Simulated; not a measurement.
Entries from a set of simulations; values are calculated unless marked as measured.

### An H-terminated Ge(111) film of 18 planes: surface electronic structure

The cell holds 20 atoms: 2 H and 18 Ge. Cell: a = 4.001 Å, b = 4.001 Å, c = 44.050 Å, α = 90.0°, β = 90.0°, γ = 60.0°. It derives from Ge. How the cell was made: hydrogen film; 18 atomic planes, hydrogen on both faces; atomic planes: 18.; then relaxed. Regions: L1, 1 atom (1 H); L2, 1 atom (1 Ge); L3, 1 atom (1 Ge); mid, 2 atoms (2 Ge); rest, 15 atoms (14 Ge and 1 H). Vacuum lies along c.

```yaml
method: DFT, PBEsol, plane-wave PAW, scalar-relativistic; PAW set soft_1
program: unnamed code
settings_of_one_run: cutoff 420 eV, 6×6×1 k-mesh, Fermi-Dirac occupations, smearing width 0.02 eV, photon energies (21.2, 60, 1486.7, 5414.7, 8047.8) eV, gaussian fwhm 0.45 eV, lorentzian fwhm at zero 0.1 eV, lorentzian slope 0.08 eV per eV, sample temperature 300 K, light linear, analyser angle 10 deg from the beam (unpolarised) or the polarisation (linear), emission gaussian fwhm 0.8 eV, emission angle 75 deg from the normal, DOS method Gaussian, spectral half width 0.2 eV, supercell matrix ([1, 0, 0], [0, 1, 0], [0, 0, 1]), paw, PAW set soft 1
cost: 2 runs, 67 s in all on 4 threads of Intel Xeon Platinum 8375C at 2.90GHz (Ice Lake), shared host (the runs of this entry)
notes: The program’s warnings: xc potential rough in thin density. At 1486.7 eV the valence spectrum has its highest listed peaks within 13 eV at 2.6 eV (Ge 4p), 7.5 eV (Ge 4s) and 10.4 eV (Ge 4s), and the deeper Ge 3d line at 24.6 eV is higher still (without the spin–orbit splitting that a measurement shows). The affinity uses the Kohn–Sham gap, which is too small, so the true affinity is lower and the true ionisation potential usually higher.
ionisation_potential: 4.21 eV
electron_affinity_kohn_sham: 4.02 eV
```

The valence top of an H-terminated Ge(111) film of 18 planes lies 4.21 eV below the vacuum and the lowest empty level 4.02 eV. Only the strongest levels a point were stored, too few to count surface states.

[Logs are printed without paths, hosts, clocks, repeated set-up lines and the standing remarks that a program may print on its own settings, such as how far it seeks lower states.]

[Hosts, paths, dates, database ids (printed as entryN), source tags and the programs' standing remarks are cut or masked in the printed files.]

[Maps of the electrostatic potential energy from the program leave out the sawtooth potential of an applied field or a dipole correction, so their vacuum need not be flat; work functions include it.]
